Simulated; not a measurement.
# Calculated records

```cif
data_znsi4s
_symmetry_space_group_name_H-M 'Imm2'
_symmetry_Int_Tables_number 44
_cell_length_a 3.8269
_cell_length_b 3.8800
_cell_length_c 16.1875
_cell_angle_alpha 90.000
_cell_angle_beta 90.000
_cell_angle_gamma 90.000
_cell_volume 240.36
loop_
_atom_site_label
_atom_site_type_symbol
_atom_site_symmetry_multiplicity
_atom_site_Wyckoff_symbol
_atom_site_fract_x
_atom_site_fract_y
_atom_site_fract_z
_atom_site_occupancy
S1 S 2 b 0.50000 0.00000 0.09170 1
Si1 Si 2 a 0.50000 0.50000 0.16555 1
Si2 Si 2 b 0.00000 0.50000 0.24791 1
Si3 Si 2 a 0.00000 0.00000 0.33154 1
Si4 Si 2 b 0.50000 0.00000 0.41469 1
Zn1 Zn 2 a 0.50000 0.50000 0.49860 1
_calc_subject 'Lattice dynamics of (ZnS)1(Si)2 [001] superlattice, started as zinc blende'
_calc_method 'DFT PBEsol, scalar-relativistic, plane waves, PAW'
_calc_program 'unnamed code'
_calc_settings_of_one_run 'cutoff 420 eV, 8×8×8 k-mesh, Methfessel-Paxton occupations, smearing width 0.15 eV'
_calc_cost '5 runs, 4.2 min in all on 8 threads of Intel Xeon Platinum 8375C at 2.90GHz (Ice Lake), shared host (the runs of this entry)'
_calc_notes 'The structure was built from a prototype and need not be the compound’s stable phase. The program’s warnings: symmetry narrowed by fft grid. With no gap, or one that is small against the smearing, the frequencies hang on the k mesh and the smearing, most of all near Kohn anomalies. The starting cell was built on a prototype and not taken from a measurement, so the phase need not exist. These are harmonic frequencies at zero temperature: anharmonic shifts, linewidths and thermal expansion are left out.'
_calc_space_group_after_relaxation_within_0p01_a 'Imm2'
_calc_volume_per_atom '20.0 Å³'
_calc_electronic_character 'no gap on this mesh'
_calc_highest_optical_mode_at_the_zone_centre_no_lo_to_term '507 cm⁻¹'
_calc_lowest_optical_zone_centre_mode '79.5 cm⁻¹'
_calc_imaginary_modes_at_gamma_the_only_wavevector_solved 'none'
```

[Logs are printed without paths, hosts, clocks, repeated set-up lines and the standing remarks that a program may print on its own settings, such as how far it seeks lower states.]

[Hosts, paths, dates, database ids (printed as entryN), source tags and the programs' standing remarks are cut or masked in the printed files.]
